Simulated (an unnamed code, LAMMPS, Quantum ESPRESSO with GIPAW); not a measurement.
# P6Ca3O18: predicting 17O parameters site by site

The model is a phosphate glass of 27 atoms, P6Ca3O18, relaxed by DFT.

| atom | surroundings | further | mean bond (Å) | bridge angle (°) |
| --- | --- | --- | --- | --- |
| O10 | bridging P-O-P | - | 1.608 | 136 |
| O11 | non-bridging P-O | near 2 Ca | 1.501 | - |
| O12 | non-bridging P-O | near 2 Ca | 1.523 | - |
| O13 | bridging P-O-P | - | 1.600 | 131 |
| O14 | non-bridging P-O | near 1 Ca | 1.472 | - |
| O15 | non-bridging P-O | near 1 Ca | 1.482 | - |
| O16 | non-bridging P-O | near 2 Ca | 1.503 | - |
| O17 | non-bridging P-O | near 2 Ca | 1.529 | - |
| O18 | non-bridging P-O | near 1 Ca | 1.480 | - |
| O19 | non-bridging P-O | near 1 Ca | 1.500 | - |
| O20 | non-bridging P-O | near 2 Ca | 1.534 | - |
| O21 | bridging P-O-P | - | 1.597 | 143 |
| O22 | non-bridging P-O | near 1 Ca | 1.499 | - |
| O23 | bridging P-O-P | - | 1.627 | 134 |
| O24 | bridging P-O-P | - | 1.607 | 147 |
| O25 | non-bridging P-O | near 1 Ca | 1.472 | - |
| O26 | bridging P-O-P | - | 1.600 | 132 |
| O27 | non-bridging P-O | near 2 Ca | 1.528 | - |

**Question.** What NMR parameters does DFT with PBEsol give for these sites (GIPAW shieldings, PAW field gradients)?

σ_iso holds no macroscopic shape term. C_Q is for 17O.

| atom | σ_iso (ppm) | span (ppm) | C_Q (MHz) | η_Q |
| --- | --- | --- | --- | --- |
| O10 | 124.8 | 96.9 | -8.73 | 0.26 |
| O11 | 136.8 | 83.1 | -5.62 | 0.17 |
| O12 | 106.2 | 108.3 | -5.53 | 0.52 |
| O13 | 122.8 | 94.9 | -8.41 | 0.43 |
| O14 | 129.4 | 82.7 | -4.94 | 0.16 |
| O15 | 122.4 | 115.0 | -5.27 | 0.09 |
| O16 | 130.0 | 92.5 | -5.63 | 0.16 |
| O17 | 102.1 | 81.7 | -5.42 | 0.19 |
| O18 | 124.9 | 103.3 | -5.15 | 0.09 |
| O19 | 126.2 | 135.4 | -5.49 | 0.16 |
| O20 | 108.8 | 77.0 | -5.11 | 0.30 |
| O21 | 129.2 | 104.5 | -8.89 | 0.22 |
| O22 | 109.7 | 138.8 | -5.27 | 0.16 |
| O23 | 110.3 | 94.0 | -7.89 | 0.38 |
| O24 | 131.6 | 108.9 | -8.80 | 0.24 |
| O25 | 131.0 | 93.5 | -4.92 | 0.19 |
| O26 | 123.2 | 97.8 | -8.48 | 0.40 |
| O27 | 110.3 | 105.7 | -5.84 | 0.24 |

Non-bridging oxygens have smaller couplings than bridging ones (mean P_Q 5.4 against 8.7 MHz), as their bonds to the modifiers are more ionic. The shares of structural units belong to this one small cell, cooled at 20 K/ps, and are not those of a real glass. In tests on four oxide crystals this set-up gave field gradients 4 to 9 % above those of a second PAW code at oxygen, and 6 % below at Al in corundum. Semilocal functionals place the empty d states of Ca too low, which deshields neighbouring O and F too much. The k mesh (2×2×2, shifted) is coarse and was not converged for this cell.

Simulated data, not a measurement (program: the unnamed code and Quantum ESPRESSO with GIPAW).

Wall times in the study that this comes from, which may hold more runs than are used here (PBEsol, CaP2O6, 27 atoms, k-mesh 2×2×2), on shared hosts:

| program | run | cutoff | hardware | wall time |
| --- | --- | --- | --- | --- |
| unnamed code | SCF and fields at the nuclei | 420 eV | 4 threads of Arm Neoverse V1 | 11 s |

Each time is that of one step. Some steps read the files of earlier runs, which need not all be listed here.

[Hosts, paths, dates, database ids (printed as entryN), source tags and the programs' standing remarks are cut or masked in the printed files.]

[Where a shifted k mesh is named, it is that of the shielding runs; field gradients and relaxations by the unnamed code can have run on the unshifted mesh.]

[This study's Quantum ESPRESSO runs used a patched development version (8.0dev).]
